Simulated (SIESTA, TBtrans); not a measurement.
# Transport through two Pd(111) faces with their outer planes 2.6 Å apart, first of a series, part 2 of 3

How does the conductance change along a series of junctions, the first being two Pd(111) faces with their outer planes 2.6 Å apart? The current runs along the third cell vector; the first and last atoms are layers of the leads.

SIESTA 5.4.2 and TBtrans 5.4.2; PBEsol, numerical atomic orbitals (DZP), PseudoDojo norm-conserving files converted to PSML; Green functions with half-infinite leads (the session's first sound run).

So far. Step 2 (The electrode): SIESTA lists orbital radii in bohr. The longest on the lead's atoms, 7.43 bohr, is 3.93 Å, so two such orbitals overlap up to 7.86 Å; the nearest atoms of layers two apart are 9.24 Å apart. The projectors of the pseudopotentials let the Hamiltonian reach a little farther than the overlap. Step 3 (The junction at zero bias, case gap 2.6 Å): This run is periodic; the leads' self-energies come in only at the next step.

In doubt: a PseudoDojo file used here is known to give poor structures and forces, which bears on pressures, cells, forces and phonons.

## (4) Transmission at zero bias, case gap 2.6 Å

This step: PBEsol, numerical atomic orbitals (DZP), PseudoDojo norm-conserving files converted to PSML; Hamiltonian of the periodic cell between leads' self-energies (TBtrans 5.4.2).

T(E) comes from the Green function of the saved Hamiltonian with both leads attached, energy by energy.

Input file TBT.fdf:

```
TS.Voltage 0 eV
TBT.HS DEV.TSHS
%block TBT.k
  18 0 0 0.0
  0 18 0 0.0
  0 0 1 0.0
%endblock TBT.k
%block TBT.Contour.line
  from -1.02 eV to 1.02 eV
  delta 0.04 eV
  method mid-rule
%endblock TBT.Contour.line
TBT.T.Bulk true
TBT.DOS.Gf true
TBT.T.Eig 0
TBT.Elecs.Eta 0.0001 eV
%include DEV.fdf
```

On the command line:

```
$ OMP_NUM_THREADS=1 mpirun -n 4 tbtrans TBT.fdf > s0.tbt0.out
```

What it wrote:

```text
[set-up: chosen lines alone; mixer, timer, moment and ruler lines and repeats of a warning are left out throughout]
                           *  WELCOME TO TBtrans  *
reinit: Reading from file TBT.fdf
reinit: System Label: DEV
tbt: Number of transport k-points = 164
tbt: Electronic temperature (reference)             =  300.0000 K
tbt: No applied bias
tbt:           >> Electrodes <<
tbt: >> Left
tbt:   Chemical shift                               =    0.000000 eV
tbt:   Electronic temperature                       =  300.000000 K
tbt:   Electrode self-energy imaginary Eta          =  0.1000E-03 eV
tbt: >> Right
tbt:   Chemical shift                               =    0.000000 eV
tbt:   Electronic temperature                       =  300.000000 K
tbt:   Electrode self-energy imaginary Eta          =  0.1000E-03 eV
ts:              >> TBtrans contour <<
 Left principal cell is perfect!
 Right principal cell is perfect!
Region (6): [A]-device
  [ 4 -- 9 ]
  [ 1 -- 3 ]
  [ 4 -- 6 ]
  [ 10 -- 12 ]
  [ 7 -- 9 ]
Region (3): [TRI] device region
tbt: [memory] sum of electrode and sparse: 4.830 MB
tbt: Estimated file size of DEV.TBT.nc: 7.380 MB
[...]
Currents (ensure entire Fermi function window):
Left -> Right, V [V] / I [A]:  0.00000     V /  0.00000     A
Left -> Right, V [V] / P [W]:  0.00000     V /  0.00000     W
```

The job ended after 42 s (4 MPI ranks of Arm Neoverse V2, shared host; peak memory 0.19 GiB).

This step gave:

```
transmission at the Fermi level : 1.217
open channels of the lead       : 1.464
conductance                     : 1.186 G₀
conductance per area            : 1.37e15 S/m²
thermopower                     : 22.07 μV/K
```

One spin. Transmission against energy, zero at the Fermi level:

| energy (eV) | transmission |
| --- | --- |
| -1.000 | 1.42 |
| -0.960 | 1.38 |
| -0.880 | 1.43 |
| -0.840 | 1.46 |
| -0.800 | 1.46 |
| -0.720 | 1.50 |
| -0.680 | 1.57 |
| -0.640 | 1.53 |
| -0.560 | 1.50 |
| -0.520 | 1.52 |
| -0.440 | 1.56 |
| -0.400 | 1.56 |
| -0.360 | 1.62 |
| -0.280 | 1.69 |
| -0.240 | 1.70 |
| -0.200 | 1.65 |
| -0.120 | 1.56 |
| -0.080 | 1.47 |
| -0.040 | 1.34 |
| 0.000 | 1.22 |
| 0.040 | 0.994 |
| 0.080 | 0.884 |
| 0.120 | 0.855 |
| 0.200 | 0.628 |
| 0.240 | 0.604 |
| 0.280 | 0.468 |
| 0.360 | 0.472 |
| 0.400 | 0.486 |
| 0.440 | 0.497 |
| 0.520 | 0.480 |
| 0.560 | 0.508 |
| 0.640 | 0.514 |
| 0.680 | 0.522 |
| 0.720 | 0.528 |
| 0.800 | 0.558 |
| 0.840 | 0.560 |
| 0.880 | 0.560 |
| 0.960 | 0.565 |
| 1.000 | 0.566 |

At the mean Fermi level; k in fractions of b1, b2. Transmission by k, the first 40 of 164 rows:

| k1 | k2 | weight | t |
| --- | --- | --- | --- |
| -0.4444 | -2.77e-17 | 0.006173 | 0.996 |
| -0.3889 | -2.48e-17 | 0.006173 | 1.638 |
| -0.3333 | -5.73e-17 | 0.006173 | 1.667 |
| -0.2778 | -3.68e-17 | 0.006173 | 1.706 |
| -0.2222 | -1.38e-17 | 0.006173 | 1.718 |
| -0.1667 | -2.87e-17 | 0.006173 | 1.673 |
| -0.1111 | -6.92e-18 | 0.006173 | 0.9859 |
| -0.05556 | -3.46e-18 | 0.006173 | 0.9801 |
| 0 | 0 | 0.003086 | 0.994 |
| 0.5 | 7.08e-17 | 0.003086 | 0.9847 |
| -0.4444 | 0.05556 | 0.006173 | 1.001 |
| -0.3889 | 0.05556 | 0.006173 | 0.9532 |
| -0.3333 | 0.05556 | 0.006173 | 1.34 |
| -0.2778 | 0.05556 | 0.006173 | 1.609 |
| -0.2222 | 0.05556 | 0.006173 | 0.9999 |
| -0.1667 | 0.05556 | 0.006173 | 0.9988 |
| -0.1111 | 0.05556 | 0.006173 | 0.9942 |
| -0.05556 | 0.05556 | 0.006173 | 0.9866 |
| 0 | 0.05556 | 0.006173 | 0.9802 |
| 0.05556 | 0.05556 | 0.006173 | 0.9801 |
| 0.1111 | 0.05556 | 0.006173 | 0.9866 |
| 0.1667 | 0.05556 | 0.006173 | 0.9942 |
| 0.2222 | 0.05556 | 0.006173 | 0.9988 |
| 0.2778 | 0.05556 | 0.006173 | 0.9999 |
| 0.3333 | 0.05556 | 0.006173 | 1.609 |
| 0.3889 | 0.05556 | 0.006173 | 1.339 |
| 0.4444 | 0.05556 | 0.006173 | 0.9535 |
| 0.5 | 0.05556 | 0.006173 | 1.001 |
| -0.4444 | 0.1111 | 0.006173 | 0.9966 |
| -0.3889 | 0.1111 | 0.006173 | 0.9996 |
| -0.3333 | 0.1111 | 0.006173 | 0.9583 |
| -0.2778 | 0.1111 | 0.006173 | 0.9103 |
| -0.2222 | 0.1111 | 0.006173 | 0.9922 |
| -0.1667 | 0.1111 | 0.006173 | 0.9995 |
| -0.1111 | 0.1111 | 0.006173 | 0.9992 |
| -0.05556 | 0.1111 | 0.006173 | 0.9942 |
| 0 | 0.1111 | 0.006173 | 0.9859 |
| 0.05556 | 0.1111 | 0.006173 | 0.9866 |
| 0.1111 | 0.1111 | 0.006173 | 0.9859 |
| 0.1667 | 0.1111 | 0.006173 | 0.9942 |

Mulliken DOS an atom, one spin over height of the atomic layer and energy from the Fermi level.

Ten even steps from '0' (0.08 states/eV) to '9' (2.45 states/eV), each cell a mean:
```
000000
000000
000000
000000
000000
000000
000000
000000
111111
222222
444444
665566
766667
454454
444444
333333
223322
333333
334433
323323
223322
659956
```
Columns: height of the atomic layer (Å) from 7.96 to 19.7 (not evenly spaced); rows upwards: energy from the Fermi level (eV) from -1 to 1.

One spin. Table of open channels of the lead by energy, zero at the Fermi level:

energy (eV), open channels of the lead and a bar from the least value:
```
   -1.000       1.87 ##########################
   -0.960       1.76 ########################
   -0.880       1.72 ########################
   -0.840       1.72 ########################
   -0.800       1.83 ##########################
   -0.720       1.83 ##########################
   -0.680       1.91 ###########################
   -0.640       1.85 ##########################
   -0.560       1.74 ########################
   -0.520       1.74 ########################
   -0.440       1.87 ##########################
   -0.400       1.85 ##########################
   -0.360       1.94 ############################
   -0.280       1.96 ############################
   -0.240       2.05 ##############################
   -0.200       2.03 ##############################
   -0.120       1.96 ############################
   -0.080       1.85 ##########################
   -0.040       1.63 ######################
    0.000       1.46 ###################
    0.040       1.22 ##############
    0.080       1.02 ##########
    0.120       0.91 ########
    0.200       0.71 ####
    0.240       0.65 ###
    0.280       0.48 
    0.360       0.48 
    0.400       0.52 #
    0.440       0.52 #
    0.520       0.52 #
    0.560       0.52 #
    0.640       0.52 #
    0.680       0.54 #
    0.720       0.54 #
    0.800       0.58 ##
    0.840       0.58 ##
    0.880       0.58 ##
    0.960       0.58 ##
    1.000       0.61 ##
```

One spin; device region. Table of density of states, device by energy, zero at the Fermi level; read off at these points:

| energy (eV) | density of states, device (states/eV) |
| --- | --- |
| -1.000 | 17.7 |
| -0.920 | 5.76 |
| -0.800 | 4.92 |
| -0.720 | 4.86 |
| -0.680 | 6.62 |
| -0.600 | 5.36 |
| -0.520 | 4.22 |
| -0.440 | 5.12 |
| -0.360 | 7.31 |
| -0.320 | 6.59 |
| -0.240 | 7.67 |
| -0.160 | 10.0 |
| -0.120 | 10.8 |
| -0.040 | 8.65 |
| 0.000 | 7.94 |
| 0.040 | 6.35 |
| 0.160 | 4.08 |
| 0.240 | 2.38 |
| 0.320 | 0.626 |
| 0.440 | 0.959 |
| 0.520 | 2.11 |
| 0.600 | 0.600 |
| 0.720 | 0.513 |
| 0.800 | 0.581 |
| 0.920 | 0.544 |
| 1.000 | 0.520 |

The conductance is 1.19 G0. By hand: With G0 = 2e²/h = 77.48 µS, G = 1.19 × 77.48 µS = 91.9 µS, a resistance of 10.9 kΩ a cell. Mott's formula S = −(π²k²T/3e) d ln T/dE has the factor 7.33 µV/K × eV at 300 K; T(−0.05 eV) = 1.372 and T(+0.05 eV) = 0.9662 give a slope of -3.51 per eV and S ≈ 25.7 µV/K, against 22.1 from the full integral. Per area that is a resistance of 7.3e-4 Ω µm², or 0.129 fΩ m² once the contact resistance of the lead's 1.440 channels (thermal mean) is taken off.

## (5) Self-consistent junction, 0 V, case gap 3.1 Å

This step: PBEsol, numerical atomic orbitals (DZP), PseudoDojo norm-conserving files converted to PSML; periodic run of the junction (SIESTA 5.4.2).

Changed here: gap 3.1 Å.

Input file DEV.fdf:

```
SystemLabel DEV
NumberOfAtoms 12
NumberOfSpecies 1
%block ChemicalSpeciesLabel
  1 46 Pd
%endblock ChemicalSpeciesLabel
LatticeConstant 1.0 Ang
%block LatticeVectors
  2.786001 0.000000 0.000000
  1.393000 2.412747 0.000000
  0.000000 0.000000 28.122361
%endblock LatticeVectors
AtomicCoordinatesFormat Ang
%block AtomicCoordinatesAndAtomicSpecies
  0.000000 0.000000 1.137380 1
  1.393000 0.804249 3.412140 1
  2.786001 1.608498 5.686900 1
  0.000000 0.000000 7.961660 1
  1.393000 0.804249 10.236420 1
  2.786001 1.608498 12.511180 1
  0.000000 0.000000 15.611180 1
  1.393000 0.804249 17.885940 1
  2.786001 1.608498 20.160700 1
  0.000000 0.000000 22.435461 1
  1.393000 0.804249 24.710221 1
  2.786001 1.608498 26.984981 1
%endblock AtomicCoordinatesAndAtomicSpecies
XC.Functional GGA
XC.Authors PBEsol
PAO.BasisSize DZP
PAO.EnergyShift 0.01 Ry
PAO.SplitNorm 0.15
Mesh.Cutoff 300 Ry
ElectronicTemperature 300 K
Spin non-polarized
MaxSCFIterations 200
SCF.MustConverge true
SCF.DM.Tolerance 0.0001
SCF.H.Tolerance 0.001 eV
SCF.Mixer.Method Pulay
SCF.Mixer.Weight 0.05
SCF.Mixer.History 10
WriteMullikenPop 1
%block kgrid.MonkhorstPack
  10 0 0 0.0
  0 10 0 0.0
  0 0 2 0.0
%endblock kgrid.MonkhorstPack
%block TS.Elecs
  Left
  Right
%endblock TS.Elecs
%block TS.Elec.Left
  HS ELEC.TSHS
  DM-init bulk
  chemical-potential Left
  semi-inf-direction -A3
  electrode-position 1
  bulk true
  Eta 0.0001 eV
  Out-of-core true
  tbt.Out-of-core false
%endblock TS.Elec.Left
%block TS.Elec.Right
  HS ELEC.TSHS
  DM-init bulk
  chemical-potential Right
  semi-inf-direction +A3
  electrode-position end -1
  bulk true
  Eta 0.0001 eV
  Out-of-core true
  tbt.Out-of-core false
%endblock TS.Elec.Right
%block TS.ChemPots
  Left
  Right
%endblock TS.ChemPots
%block TS.ChemPot.Left
  mu V/2
  contour.eq
    begin
      C-Left
      T-Left
    end
%endblock TS.ChemPot.Left
%block TS.Contour.C-Left
  part circle
  from -110.0 eV + V/2 to -10 kT + V/2
  points 40
  method g-legendre
%endblock TS.Contour.C-Left
%block TS.Contour.T-Left
  part tail
  from prev to inf
  points 10
  method g-fermi
%endblock TS.Contour.T-Left
%block TS.ChemPot.Right
  mu -V/2
  contour.eq
    begin
      C-Right
      T-Right
    end
%endblock TS.ChemPot.Right
%block TS.Contour.C-Right
  part circle
  from -110.0 eV - V/2 to -10 kT - V/2
  points 40
  method g-legendre
%endblock TS.Contour.C-Right
%block TS.Contour.T-Right
  part tail
  from prev to inf
  points 10
  method g-fermi
%endblock TS.Contour.T-Right
TS.Elecs.Neglect.Principal true
TS.Contours.Eq.Pole 2.5 eV
%block TS.Contours.nEq
  neq
%endblock TS.Contours.nEq
%block TS.Contour.nEq.neq
  part line
  from -|V|/2 - 5 kT to |V|/2 + 5 kT
  delta 0.02 eV
  method mid-rule
%endblock TS.Contour.nEq.neq
Diag.ParallelOverK true
SaveElectrostaticPotential true
DM.UseSaveDM true
SolutionMethod diagon
TS.HS.Save true
```

On the command line:

```
$ OMP_NUM_THREADS=1 mpirun -n 4 siesta DEV.fdf > s1.scf0.out
```

What it wrote:

```text
[...]
initatomlists: Number of atoms, orbitals, and projectors:     12   228   216
siesta: k-grid: Number of k-points = 116
Attempting to read DM from file... Failed...
InitMesh: MESH = 30 x 30 x 300 = 270000
[...]
iscf     Eharris(eV)        E_KS(eV)     FreeEng(eV)     dDmax    Ef(eV) dHmax(eV)
[...]
scf:   26   -44024.300650   -44024.300638   -44024.370378  0.000129 -5.599799  0.003038
   scf:   27   -44024.300634   -44024.300637   -44024.370378  0.000013 -5.599837  0.002955
   scf:   28   -44024.300627   -44024.300632   -44024.370378  0.000025 -5.599894  0.002983
   scf:   29   -44024.300628   -44024.300630   -44024.370378  0.000053 -5.599981  0.000858
[...]
SCF Convergence by DM+H criterion
max |DM_out - DM_in|         :     0.0000531768
max |H_out - H_in|      (eV) :     0.0008583840
SCF cycle converged after 29 iterations
siesta:         Total =  -44024.300630
siesta:         Fermi =      -5.599981
Job completed
```

The job ended after 60 s (4 MPI ranks; peak memory 0.9 GiB).

Counted from each run's Fermi level, the end layer's on-site energies lie 0.0042 eV from those of the bulk electrode, a small step on average.

## (6) Transmission at zero bias, case gap 3.1 Å

This step: PBEsol, numerical atomic orbitals (DZP), PseudoDojo norm-conserving files converted to PSML; Hamiltonian of the periodic cell between leads' self-energies (TBtrans 5.4.2).

TBT.fdf is that of step 4.

On the command line:

```
$ OMP_NUM_THREADS=1 mpirun -n 4 tbtrans TBT.fdf > s1.tbt0.out
```

What it wrote:

```text
[set-up: chosen lines alone; mixer, timer, moment and ruler lines and repeats of a warning are left out throughout]
                           *  WELCOME TO TBtrans  *
reinit: Reading from file TBT.fdf
reinit: System Label: DEV
tbt: Number of transport k-points = 164
tbt: Electronic temperature (reference)             =  300.0000 K
tbt: No applied bias
tbt:           >> Electrodes <<
tbt: >> Left
tbt:   Chemical shift                               =    0.000000 eV
tbt:   Electronic temperature                       =  300.000000 K
[...]
tbt:   Chemical shift                               =    0.000000 eV
tbt:   Electronic temperature                       =  300.000000 K
tbt:   Electrode self-energy imaginary Eta          =  0.1000E-03 eV
ts:              >> TBtrans contour <<
 Left principal cell is perfect!
 Right principal cell is perfect!
Region (6): [A]-device
  [ 4 -- 9 ]
  [ 1 -- 3 ]
  [ 4 -- 6 ]
  [ 10 -- 12 ]
  [ 7 -- 9 ]
Region (3): [TRI] device region
tbt: [memory] sum of electrode and sparse: 4.753 MB
tbt: Estimated file size of DEV.TBT.nc: 7.380 MB
[...]
Currents (ensure entire Fermi function window):
Left -> Right, V [V] / I [A]:  0.00000     V /  0.00000     A
Left -> Right, V [V] / P [W]:  0.00000     V /  0.00000     W
```

Wall time 42 s (4 MPI ranks); peak memory 0.19 GiB.

One spin. Table of transmission by energy, zero at the Fermi level:

| energy (eV) | transmission |
| --- | --- |
| -1.000 | 0.714 |
| -0.960 | 0.722 |
| -0.880 | 0.777 |
| -0.840 | 0.892 |
| -0.800 | 0.885 |
| -0.720 | 0.922 |
| -0.680 | 0.940 |
| -0.640 | 0.959 |
| -0.560 | 0.948 |
| -0.520 | 0.964 |
| -0.440 | 0.994 |
| -0.400 | 1.00 |
| -0.360 | 1.01 |
| -0.280 | 1.05 |
| -0.240 | 1.07 |
| -0.200 | 1.01 |
| -0.120 | 0.977 |
| -0.080 | 0.904 |
| -0.040 | 0.863 |
| 0.000 | 0.803 |
| 0.040 | 0.702 |
| 0.080 | 0.613 |
| 0.120 | 0.595 |
| 0.200 | 0.473 |
| 0.240 | 0.446 |
| 0.280 | 0.404 |
| 0.360 | 0.409 |
| 0.400 | 0.412 |
| 0.440 | 0.416 |
| 0.520 | 0.399 |
| 0.560 | 0.425 |
| 0.640 | 0.453 |
| 0.680 | 0.458 |
| 0.720 | 0.462 |
| 0.800 | 0.475 |
| 0.840 | 0.478 |
| 0.880 | 0.480 |
| 0.960 | 0.489 |
| 1.000 | 0.492 |

The conductance is 0.786 G0, 0.66 times that of the case gap 2.6 Å. Per area that is a resistance of 0.00110 Ω µm², or 0.501 fΩ m² once the contact resistance of the lead's 1.440 channels (thermal mean) is taken off.

## (7) Self-consistent junction, 0 V, case gap 3.6 Å

This step: PBEsol, numerical atomic orbitals (DZP), PseudoDojo norm-conserving files converted to PSML; periodic run of the junction (SIESTA 5.4.2).

Changed here: gap 3.6 Å.

Changes to DEV.fdf since step 5:

```diff
@@ -10,3 +10,3 @@
   1.393000 2.412747 0.000000
-  0.000000 0.000000 28.122361
+  0.000000 0.000000 28.622361
 %endblock LatticeVectors
@@ -20,8 +20,8 @@
   2.786001 1.608498 12.511180 1
-  0.000000 0.000000 15.611180 1
-  1.393000 0.804249 17.885940 1
-  2.786001 1.608498 20.160700 1
-  0.000000 0.000000 22.435461 1
-  1.393000 0.804249 24.710221 1
-  2.786001 1.608498 26.984981 1
+  0.000000 0.000000 16.111180 1
+  1.393000 0.804249 18.385940 1
+  2.786001 1.608498 20.660700 1
+  0.000000 0.000000 22.935461 1
+  1.393000 0.804249 25.210221 1
+  2.786001 1.608498 27.484981 1
 %endblock AtomicCoordinatesAndAtomicSpecies
```

On the command line:

```
$ OMP_NUM_THREADS=1 mpirun -n 4 siesta DEV.fdf > s2.scf0.out
```

What it wrote:

```text
[...]
initatomlists: Number of atoms, orbitals, and projectors:     12   228   216
siesta: k-grid: Number of k-points = 116
Attempting to read DM from file... Failed...
InitMesh: MESH = 30 x 30 x 300 = 270000
[...]
iscf     Eharris(eV)        E_KS(eV)     FreeEng(eV)     dDmax    Ef(eV) dHmax(eV)
[...]
scf:   32   -44023.922652   -44023.922654   -44023.991692  0.000153 -5.589659  0.005348
   scf:   33   -44023.922610   -44023.922632   -44023.991692  0.000079 -5.590028  0.006042
   scf:   34   -44023.922640   -44023.922637   -44023.991693  0.000028 -5.589962  0.001028
   scf:   35   -44023.922639   -44023.922638   -44023.991693  0.000015 -5.589998  0.000847
[...]
SCF Convergence by DM+H criterion
max |DM_out - DM_in|         :     0.0000153537
max |H_out - H_in|      (eV) :     0.0008473429
SCF cycle converged after 35 iterations
siesta:         Total =  -44023.922638
siesta:         Fermi =      -5.589998
Job completed
```

It took 70 s on 4 MPI ranks; peak memory 0.9 GiB.

Counted from each run's Fermi level, the end layer's on-site energies lie 0.0068 eV from those of the bulk electrode, a small step on average.

## (8) Transmission at zero bias, case gap 3.6 Å

This step: PBEsol, numerical atomic orbitals (DZP), PseudoDojo norm-conserving files converted to PSML; Hamiltonian of the periodic cell between leads' self-energies (TBtrans 5.4.2).

TBT.fdf is that of step 6.

On the command line:

```
$ OMP_NUM_THREADS=1 mpirun -n 4 tbtrans TBT.fdf > s2.tbt0.out
```

What it wrote:

```text
[set-up: chosen lines alone; mixer, timer, moment and ruler lines and repeats of a warning are left out throughout]
                           *  WELCOME TO TBtrans  *
reinit: Reading from file TBT.fdf
reinit: System Label: DEV
tbt: Number of transport k-points = 164
tbt: Electronic temperature (reference)             =  300.0000 K
tbt: No applied bias
tbt:           >> Electrodes <<
tbt: >> Left
tbt:   Chemical shift                               =    0.000000 eV
tbt:   Electronic temperature                       =  300.000000 K
[...]
tbt:   Chemical shift                               =    0.000000 eV
tbt:   Electronic temperature                       =  300.000000 K
tbt:   Electrode self-energy imaginary Eta          =  0.1000E-03 eV
ts:              >> TBtrans contour <<
 Left principal cell is perfect!
 Right principal cell is perfect!
Region (6): [A]-device
  [ 4 -- 9 ]
  [ 1 -- 3 ]
  [ 4 -- 6 ]
  [ 10 -- 12 ]
  [ 7 -- 9 ]
Region (4): [TRI] device region
tbt: [memory] sum of electrode and sparse: 4.689 MB
tbt: Estimated file size of DEV.TBT.nc: 7.380 MB
[...]
Currents (ensure entire Fermi function window):
Left -> Right, V [V] / I [A]:  0.00000     V /  0.00000     A
Left -> Right, V [V] / P [W]:  0.00000     V /  0.00000     W
```

Run time: 42 s. Hardware: 4 MPI ranks; peak memory 0.2 GiB.

One spin. The transmission by energy, zero at the Fermi level:

| energy (eV) | transmission |
| --- | --- |
| -1.000 | 0.437 |
| -0.920 | 0.424 |
| -0.880 | 0.502 |
| -0.840 | 0.592 |
| -0.800 | 0.557 |
| -0.720 | 0.606 |
| -0.680 | 0.641 |
| -0.640 | 0.627 |
| -0.600 | 0.603 |
| -0.520 | 0.598 |
| -0.440 | 0.596 |
| -0.360 | 0.591 |
| -0.320 | 0.648 |
| -0.280 | 0.653 |
| -0.240 | 0.626 |
| -0.160 | 0.601 |
| -0.120 | 0.558 |
| -0.040 | 0.474 |
| 0.000 | 0.460 |
| 0.040 | 0.453 |
| 0.120 | 0.350 |
| 0.160 | 0.334 |
| 0.240 | 0.302 |
| 0.320 | 0.292 |
| 0.360 | 0.292 |
| 0.440 | 0.295 |
| 0.520 | 0.289 |
| 0.600 | 0.316 |
| 0.640 | 0.324 |
| 0.720 | 0.333 |
| 0.800 | 0.341 |
| 0.880 | 0.345 |
| 0.920 | 0.349 |
| 1.000 | 0.355 |

The conductance is 0.460 G0, 0.39 times that of the case gap 2.6 Å. Per area that is a resistance of 0.00189 Ω µm², or 1.28 fΩ m² once the contact resistance of the lead's 1.440 channels (thermal mean) is taken off.

[end of part 2 of 3]

[Logs are printed without paths, hosts, clocks, repeated set-up lines and the standing remarks that a program may print on its own settings, such as how far it seeks lower states.]

[Hosts, paths, dates, database ids (printed as entryN), source tags and the programs' standing remarks are cut or masked in the printed files.]

[The hand estimate by Mott's formula is printed only where it lies within 25 % of the full integral.]
